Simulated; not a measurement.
# From HSE06 to G0W0: PtS2 (1T monolayer), part 2 of 2

Aim: the quasiparticle gap of PtS2 (1T monolayer), starting from HSE06.

HSE06, then G0W0 on it, plane waves, PAW. Known limits of the many-body steps: finite bands, screening cutoff and k mesh; no spin-orbit coupling in G0W0; no spin polarisation.

So far. Step 2 (HSE06 levels on the mesh and at listed points): Over mesh and listed points the gap is 2.671 eV, from k = (0.167, 0.167, 0.000) to k = (0.250, 0.000, 0.000). The least direct gap found is 2.830 eV, at k = (0.250, 0.000, 0.000). On the 6×6×1 mesh alone the same run gives 2.955 eV, so that mesh misses an edge of HSE06: 2.955 − 2.671 = +0.284 eV. The program's warnings for this run: xc potential rough in thin density.

In doubt: masses and optical values from hybrid runs of this build are listed as unsure (step 3), which bears on the screening that GW takes from such a start.

**3. The quasiparticle correction**

G0W0 replaces the xc potential by a self-energy built once from the orbitals of the start. Levels are corrected in the window of bands that the input names, at points of the mesh.

This step: G0W0 on HSE06, plane waves, PAW; PAW set soft_1.

Contents of input.yaml:

```yaml
crystal:
  lattice:
    - [3.5379929514, 0.0, 0.0]
    - [-1.7689964757, 3.0639917743, 0.0]
    - [0.0, 0.0, 28.1]
  atoms:
    - { symbol: Pt, position: [0.0, 0.0, 0.5] }
    - { symbol: S, position: [0.3333333333, 0.6666666667, 0.5432342629] }
    - { symbol: S, position: [0.6666666667, 0.3333333333, 0.4567657371] }
  periodic: [true, true, false]
kpoints:
  mp_grid: { grid: [6, 6, 1] }
hamiltonian:
  xc: hse06
  pseudopotentials: { kind: paw, paw: { folder: soft_1 } }
scf:
  occupations: { method: fixed }
gw:
  n_empty_bands: 274
  ecut_chi: 54.0
  qp_bands: [v2, c2]
  qp_kpoints: band_edges
  screening: { model: contour_deformation }
```

Command:

```
dft run input.yaml --threads 8 --pin off --max-ram 17510MiB --backend cpu --events-out ev --progress --plain --runs-dir out
```

Numbers of over 12 decimals in the logs are rounded to 6 here.

The log of the run:

```text
[...]
Crystal: 3 atoms, lattice volume = 304.615 Å³
Basis set: ecut = 420 eV, 5919 PW (Γ)
Bands: 19, of which v1, the nominal top of the filled ones, is band 15 counted from 1 (14 counted from 0)
Symmetry: 12 space group operations
[...]
k-points: 7 of 36
[...]
SCF iter   7: F=-14329.924832 eV  HF=-14329.924857 eV  |F-HF|=2.54e-5  |Δ(HF+E_count)|=   9.63e-5  Δρ=8.62e-5  dr2=3.11e-5  ethr=2.01e-6  ⟨swp⟩=4.6  Hψ=390  notcnv=0  defer=7
SCF 1 stopped early in 7 iterations: F = -14329.924832 eV  dr2 = 3.11e-5
[...]
Frozen-core exchange: fock
SCF iter   1: F=—  HF=-14333.130597 eV  |F-HF|=—  |Δ(HF+E_count)|=         —  Δρ=2.97e-3  dr2=1.51e-2  ethr=1.04e-6  ⟨swp⟩=13.6  Hψ=825  notcnv=0
[...]
SCF iter   8: F=-14333.139209 eV  HF=-14333.139210 eV  |F-HF|=2.49e-7  |Δ(HF+E_count)|=   2.60e-5  Δρ=1.47e-5  dr2=5.05e-6  ethr=1.68e-8  ⟨swp⟩=4.6  Hψ=460  notcnv=0  defer=2
SCF 2 stopped early in 8 iterations: F = -14333.139209 eV  dr2 = 5.05e-6
hybrid outer 1: dexx = +1.683e-2 eV, tail = 4.67e-5 eV
[...]
Frozen-core exchange: fock
SCF iter   1: F=—  HF=-14333.139264 eV  |F-HF|=—  |Δ(HF+E_count)|=         —  Δρ=4.89e-5  dr2=4.13e-6  ethr=7.78e-7  ⟨swp⟩=4.6  Hψ=349  notcnv=0
[...]
SCF iter   3: F=-14333.139265 eV  HF=-14333.139265 eV  |F-HF|=5.84e-8  |Δ(HF+E_count)|=   1.02e-6  Δρ=5.47e-6  dr2=7.69e-8  ethr=2.93e-10  ⟨swp⟩=5.1  Hψ=483  notcnv=0  defer=9
SCF 3 converged in 3 iterations: F = -14333.139265 eV  dr2 = 7.69e-8
[...]
NSCF: frozen V_eff on 7 k-points
Exchange-term sweep: 0 of 7 (spin, k) points
Exchange-term sweep: 1 of 7 (spin, k) points
Exchange-term sweep: 2 of 7 (spin, k) points
Exchange-term sweep: 3 of 7 (spin, k) points
Exchange-term sweep: 4 of 7 (spin, k) points
Exchange-term sweep: 5 of 7 (spin, k) points
Exchange-term sweep: 6 of 7 (spin, k) points
Exchange-term sweep: 7 of 7 (spin, k) points
G₀W₀ screening: q 1/7
[... further progress lines ...]
[...]
Free energy (F): -14333.139265 eV
Frozen-core exchange: fock
[...]
Internal energy: -14333.139265 eV  (E = F + TS)
E sigma→0 (E₀):  -14333.139265 eV
Fermi energy:    -7.015256 eV
[...]
--- Band table (eV; the first three rows and the last of 7) ---
  k-point 0: bands = [... 11 lower, -8.1198, -7.6342, -7.1797, -7.1797, -2.7386, -2.7386]
  k-point 1: bands = [... 11 lower, -9.0592, -7.2144, -7.2007, -7.1651, -4.0606, -3.0940]
  k-point 2: bands = [... 11 lower, -9.5774, -8.3899, -8.0547, -7.5361, -3.9197, -3.1167]
  k-point 6: bands = [... 11 lower, -10.3187, -9.4204, -8.0843, -8.0843, -3.8796, -3.8796]
  the weakly bound empty levels are not read free of the cell's end (exact_exchange)
  guard bands above this table: 2 of the run's 19 bands. The solve was not asked for them (output.publish_guard_bands: true or output.eigenvalues: true publishes all)
--- G₀W₀: contour deformation, 6 samples at zero and on the imaginary axis and 1 off it, 36 q-points, 274 empty bands' worth ---
  eigenvalues of the whole cell's RPA ε∞ on this k-mesh (on a slab, of 1 + 4πα/V) = 1.1447, 2.7375, 2.7375; static W/v taken at q = 0 is 0.566011
  gw.qp_kpoints: band_edges: 6 of 7 stored k-points solved, in 1 pass; an edge of the gap read off the rows below is read off those points alone
    valence top: of the k-points left out ik 3 came nearest to being solved in a further pass, in band 15 (counted from 1, as in the quasiparticle table): it holds the edge there only if its correction is more favourable than any solved in that band by at least 1.286 eV; those differ by 0.201 eV
    conduction bottom: of the k-points left out ik 3 came nearest to being solved in a further pass, in band 16 (counted from 1, as in the quasiparticle table): it holds the edge there only if its correction is more favourable than any solved in that band by at least 0.922 eV; those differ by 0.081 eV
    ik  band        ε_KS         Σx   Σc(E_QP)       V_xc       Z   E_QP_lin       E_QP  E_QP is
     0    14     -7.1797   -18.4090     1.6387   -16.8804  0.7630    -7.0697    -7.0695  root
     0    15     -7.1797   -18.4090     1.6387   -16.8804  0.7630    -7.0697    -7.0695  root
     0    16     -2.7386   -16.7210    -2.9567   -20.5796  0.7491    -1.8118    -1.8368  root
     0    17     -2.7386   -16.7210    -2.9567   -20.5796  0.7491    -1.8118    -1.8368  root
     1    14     -7.2007   -18.3407     1.9465   -16.4289  0.7550    -7.1661    -7.1660  root
     1    15     -7.1651   -21.7636     2.3794   -19.5648  0.7605    -6.9850    -6.9844  root
     1    16     -4.0606   -15.8601    -2.6353   -19.3401  0.7741    -3.2017    -3.2161  root
     1    17     -3.0940   -16.1659    -2.9650   -20.0227  0.7549    -2.1809    -2.2022  root
     2    14     -8.0547   -21.7823     2.4674   -19.5314  0.7572    -7.8391    -7.8381  root
     2    15     -7.5361   -20.0615     2.2821   -17.8925  0.7517    -7.4233    -7.4230  root
     2    16     -3.9197   -16.5710    -2.7482   -20.1663  0.7697    -3.0574    -3.0727  root
     2    17     -3.1167   -16.1432    -3.0318   -20.0611  0.7529    -2.2094    -2.2306  root
     4    14     -7.7654   -23.9148     2.9351   -21.2444  0.7521    -7.5021    -7.5007  root
     4    15     -7.0153   -19.8858     2.0782   -17.9243  0.7595    -6.8988    -6.8986  root
     4    16     -3.9845   -15.0166    -2.7793   -18.6171  0.7707    -3.1491    -3.1633  root
     4    17     -3.8723   -16.3766    -2.8421   -20.0785  0.7686    -2.9966    -3.0127  root
     5    14     -8.5557   -21.6160     2.8556   -18.9551  0.7381    -8.3620    -8.3610  root
     5    15     -7.6476   -22.4670     2.6373   -20.0433  0.7543    -7.4350    -7.4341  root
     5    16     -3.9152   -15.5594    -2.7881   -19.1796  0.7684    -3.0681    -3.0832  root
     5    17     -3.3054   -17.0123    -3.1290   -21.0151  0.7558    -2.4117    -2.4316  root
     6    14     -8.0843   -24.9801     3.2261   -22.0652  0.7474    -7.7753    -7.7731  root
     6    15     -8.0843   -24.9801     3.2261   -22.0652  0.7474    -7.7753    -7.7731  root
     6    16     -3.8796   -15.9231    -2.9264   -19.6881  0.7660    -3.0253    -3.0411  root
     6    17     -3.8796   -15.9231    -2.9264   -19.6881  0.7660    -3.0253    -3.0411  root
```

It took 84 s on 8 threads of INTEL XEON PLATINUM 8581C at 2.10GHz (Emerald Rapids), shared host; peak memory 3.7 GiB.

Numbers from this step:

```
bands summed                                    : 289
plane waves in the screening matrix             : 273
q-points in the mesh                            : 36
G0W0 gap over the corrected points              : 3.682 eV
k of the valence top                            : 0.1667, 0.1667, 0
k of the conduction bottom                      : 0, 0.1667, 0
starting gap on the mesh                        : 2.955 eV
Z at the valence top                            : 0.7595
Z at the conduction bottom                      : 0.7741
least direct G0W0 gap over the corrected points : 3.735 eV
```

Over 6 of 7 irreducible mesh points the G0W0 gap is 3.682 eV, from k = (0.167, 0.167, 0.000) to k = (0.000, 0.167, 0.000). The HSE06 gap of this run on the mesh is 2.955 eV. The two states that bound the G0W0 gap lie that far apart at the start, so the correction of the gap is 3.682 − 2.955 = +0.727 eV.

Labels follow the order of the start: v1 is the top filled band, c1 the lowest empty one; levels that stay degenerate share a row, the window can cut a multiplet, doubted levels are not marked in this list, bands outside the window were not corrected, and the list may be a part of the corrected levels. The levels before and after the correction (eV, zero at the valence-band top of each column):

```csv
,conduction bottom,valence top
HSE06,2.95,0.00
G0W0,3.68,0.00
```

```csv
,level,occupation,energy (eV)
HSE06,(0 0.167 0) v2,2,-0.185
HSE06,(0 0.167 0) v1,2,-0.150
HSE06,(0 0.167 0) c1,0,2.955
HSE06,(0 0.167 0) c2,0,3.921
HSE06,(0.167 0.167 0) v2,2,-0.750
HSE06,(0.167 0.167 0) v1,2,0.000
HSE06,(0.167 0.167 0) c1,0,3.031
HSE06,(0.167 0.167 0) c2,0,3.143
G0W0,(0 0.167 0) v2,2,-0.267
G0W0,(0 0.167 0) v1,2,-0.086
G0W0,(0 0.167 0) c1,0,3.682
G0W0,(0 0.167 0) c2,0,4.696
G0W0,(0.167 0.167 0) v2,2,-0.602
G0W0,(0.167 0.167 0) v1,2,0.000
G0W0,(0.167 0.167 0) c1,0,3.735
G0W0,(0.167 0.167 0) c2,0,3.886
```

The parts of the quasiparticle energy for the two states that bound the G0W0 gap, in eV on the run's own scale (QP = start + Σx + Σc − Vxc, with Σc at the quasiparticle energy):

```csv
edge,k,band,start,Σx,Σc,Vxc,Z,QP
valence top,"(0.167, 0.167, 0.000)",15,−7.015,−19.886,2.078,−17.924,0.759,−6.899
conduction bottom,"(0.000, 0.167, 0.000)",16,−4.061,−15.860,−2.635,−19.340,0.774,−3.216
```

For a hybrid start, Vxc holds its share of exact exchange.

**4. Side by side**

Each gap is the least one over the points named; times are wall times on shared hosts, not benchmarks. A G0W0 time includes the run's own self-consistent start. Runs with listed points see these and the mesh alone, so an edge that moves elsewhere is missed.

```csv
level,mesh,"files, cutoff","bands summed, screening",points,gap (eV),valence top,conduction bottom,least direct gap (eV),time
HSE06,6×6×1,"soft_1 PAW, 420 eV",-,mesh and listed points,2.671,"(0.167, 0.167, 0.000)","(0.250, 0.000, 0.000)",2.830,25 s
G0W0@HSE06,6×6×1,"soft_1 PAW, 420 eV","289, 54 eV",6 of 7 irreducible mesh points,3.682,"(0.167, 0.167, 0.000)","(0.000, 0.167, 0.000)",3.735,84 s
```

**5. Results**

```json
{
 "HSE06 gap over mesh and listed points": "2.671 eV, from k = (0.167, 0.167, 0.000) to k = (0.250, 0.000, 0.000)",
 "G0W0@HSE06 gap over 6 of 7 irreducible mesh points": "3.682 eV, from k = (0.167, 0.167, 0.000) to k = (0.000, 0.167, 0.000)",
 "GW settings": "6×6×1 mesh, 274 empty bands, screening to 54 eV, PAW set soft_1 files",
 "known limits": "finite bands, screening cutoff and k mesh; no spin-orbit coupling in G0W0; no spin polarisation"
}
```

What this shows: Over 6 of 7 irreducible mesh points the G0W0 gap is 3.682 eV, from k = (0.167, 0.167, 0.000) to k = (0.000, 0.167, 0.000). The HSE06 gap of this run on the mesh is 2.955 eV. The two states that bound the G0W0 gap lie that far apart at the start, so the correction of the gap is 3.682 − 2.955 = +0.727 eV. The valence state moves by −6.899 − (−7.015) = +0.116 eV and the conduction state by −3.216 − (−4.061) = +0.845 eV, on the run's own scale; how far single levels stand from their limit in bands is not shown. Over mesh and listed points, HSE06 puts the conduction bottom at k = (0.250, 0.000, 0.000), where no G0W0 correction was computed. The G0W0 gap over the whole zone is therefore not known from this run; at its settings it can only be equal to or under the 3.682 eV found, and no correction is carried over from another point. For the start itself the gap is 2.671 eV over mesh and listed points and 2.955 eV on the mesh of the G0W0 run. No second run with other bands and screening cutoff is shown, so the distance to the basis limit is not known. On another start, G0W0@PBEsol runs of this series (6×6×1 mesh, soft_1 PAW; not shown as steps) give 3.099 eV with 112 bands and 27 eV, 3.112 eV with 289 bands and 54 eV, 3.152 eV with 605 bands and 90 eV and 3.186 eV with 1099 bands and 135 eV. G0W0 on other starts in this series, not shown as steps and not all at these settings: 3.112 eV on PBEsol (6×6×1, soft_1 PAW, 289 bands, 54 eV). Two runs of this series at another level, not shown as steps, test spin-orbit coupling. PBEsol+SOC against PBEsol: 1.746 − 1.781 = −0.035 eV. The runs also differ in mesh (6×6×1 and 9×9×1), and the conduction bottom lies at another k point, so how much of this comes from spin-orbit coupling alone is not known. What spin-orbit coupling does to the G0W0 levels was not computed, so no sum with the G0W0 gap is formed. The G0W0 runs are scalar-relativistic. The runs have no spin polarisation, and the cell holds Pt; whether a magnetic state lies lower is not shown here. Where d states form a band edge, one-shot GW is known to depend on its start; the orbital character of the edges was not analysed here. No pair of G0W0 runs that differ in the mesh alone is shown (6×6×1 is a supercell whose nearest images lie 21 Å apart), so the error from the mesh is not known here. G0W0 is shown with one set of atomic data (soft_1 PAW), so the error from the files is not known here.

[Paths, hosts, dates, memory and timing lines, banners, echoed tables and standing remarks are left out of the program output.]

[Logs are printed without paths, hosts, clocks, repeated set-up lines and the standing remarks that a program may print on its own settings, such as how far it seeks lower states.]

[Runs of the session that timed out or met a known fault of the program may be left out.]

[Cells called generated may have been cut or substituted from an entry of the Crystallography Open Database or the Materials Project.]

[Hosts, paths, dates, database ids (printed as entryN), source tags and the programs' standing remarks are cut or masked in the printed files.]
